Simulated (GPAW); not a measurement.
An input for GPAW 26.7.0 (K3RbCl4 (ordered alloy, started on the rocksalt lattice) (Pm-3m)):

The structure was built from a prototype and need not be the compound's stable phase.

```python
import json
import numpy as np
from gpaw.mpi import world
from gpaw.response.g0w0 import G0W0

gw = G0W0('full.gpw',
    filename='gw',
    kpts=[0],
    bands=(30, 34),
    ecut=48,
    nbands=177,
    integrate_gamma='WS',
    frequencies={'type': 'nonlinear', 'domega0': 0.1, 'omega2': 15.0},
    eta=0.1,
    nblocksmax=True)
gw.calculate()
res = {mode: {k: v for k, v in r.items() if k != 'sigma_eskwn'}
       for mode, r in gw.all_results.items()}

if world.rank == 0:
    with open('result.json', 'w') as f:
        json.dump(res, f, default=lambda x: x.tolist())
```

```sh
mpirun -n 4 gpaw python run.py
```

The stored states that it reads are on a 2×2×2 mesh. The structure is cubic, space group Pm-3m (No. 221). Conventional cell: a = 6.167 Å, b = 6.167 Å, c = 6.167 Å, α = 90.00°, β = 90.00°, γ = 90.00°. Nearest to K lie 6 Cl at 3.08 Å. Nearest to Cl lie 2 Rb at 3.08 Å and 4 K at 3.08 Å. Nearest to Rb lie 6 Cl at 3.08 Å. Nearest to Cl lie 6 K at 3.08 Å. Farther neighbours and most contacts between anions are not listed.

Question: Estimate wall time and host memory on 4 MPI ranks of Arm Neoverse V1, shared host.

It took 55 s; on shared hardware allow 27 s to 1.8 min. Peak host memory was 1.9 GiB.

The screening grows as filled bands × empty bands × pairs of k points, times the square of the screening basis for the matrix.

[Paths, hosts, dates, memory and timing lines, banners, echoed tables and standing remarks are left out of the program output.]

[Logs are printed without paths, hosts, clocks, repeated set-up lines and the standing remarks that a program may print on its own settings, such as how far it seeks lower states.]

[Runs of the session that timed out or met a known fault of the program may be left out.]

[Hosts, paths, dates, database ids (printed as entryN), source tags and the programs' standing remarks are cut or masked in the printed files.]
